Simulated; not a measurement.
In doubt: masses and optical values from hybrid runs of this build are listed as unsure (in some of the runs), which bears on the screening that GW takes from such a start.

Consider C3N4 (graphitic carbon nitride, triazine, flat).

The cell holds 7 atoms: 3 C and 4 N. Its edges and angles: a = 4.782 Å, b = 4.782 Å, c = 23.200 Å, α = 90.0°, β = 90.0°, γ = 120.0°. Vacuum lies along c.

```xyz
7
Lattice="4.7817 0.0000 0.0000 -2.3908 4.1410 0.0000 0.0000 0.0000 23.2000" Properties=species:S:1:pos:R:3
C    -1.1242    3.4920   11.6000
C     2.3908    1.2981   11.6000
C     1.1242    3.4920   11.6000
N     1.2203    0.6758   11.6000
N     0.0000    2.7894   11.6000
N     3.5614    0.6758   11.6000
N     2.3908    2.7607   11.6000
```

The structure was relaxed with PBE. The runs that relaxed it are not among those shown.

Gaps computed with an electronic-structure code without a self-energy: HSE06 3.24 eV, r2SCAN 2.05 eV and PBE0 4.01 eV.

Question: What gap should G0W0 on HSE06 give (3×3×1 mesh, 254 empty bands, screening to 39 eV, PAW set soft_1 files)?

About 5.25 eV: on its mesh the run moves the gap from 3.24 eV by +2.01 eV. Among the scalar-relativistic levels given, PBE0 is nearest (−1.24 eV). Bands and cutoff are finite, so the gap is not at the basis limit. The miss can reach some tenths of an eV and take either sign; the mesh is an error of its own. Mesh or cutoff lie under what a gap needs, so these runs test behaviour and cost; their gaps are not to be quoted. The mesh in the plane is coarse for a sheet; gap and any exciton binding can still move on denser ones.

Measured cost of this study's runs, whether or not they are used above (C3N4, 7 atoms), all on 4 threads of Arm Neoverse V1, shared host:

| run | level | k-mesh | cutoff | empty bands | screening cutoff | frequencies | wall time |
| --- | --- | --- | --- | --- | --- | --- | --- |
| SCF and bands | HSE06 | 3×3×1 | 420 eV | – | – | – | 42 s |
| SCF and bands | r2SCAN | 6×6×1 | 500 eV | – | – | – | 9.1 s |
| G0W0 | HSE06 | 3×3×1 | 420 eV | 254 | 39 eV | contour deformation | 2.6 min |
| SCF and bands | PBE0 | 3×3×1 | 420 eV | – | – | – | 39 s |

[Paths, hosts, dates, memory and timing lines, banners, echoed tables and standing remarks are left out of the program output.]

[Logs are printed without paths, hosts, clocks, repeated set-up lines and the standing remarks that a program may print on its own settings, such as how far it seeks lower states.]

[Runs of the session that timed out or met a known fault of the program may be left out.]

[Cells called generated may have been cut or substituted from an entry of the Crystallography Open Database or the Materials Project.]

[Hosts, paths, dates, database ids (printed as entryN), source tags and the programs' standing remarks are cut or masked in the printed files.]
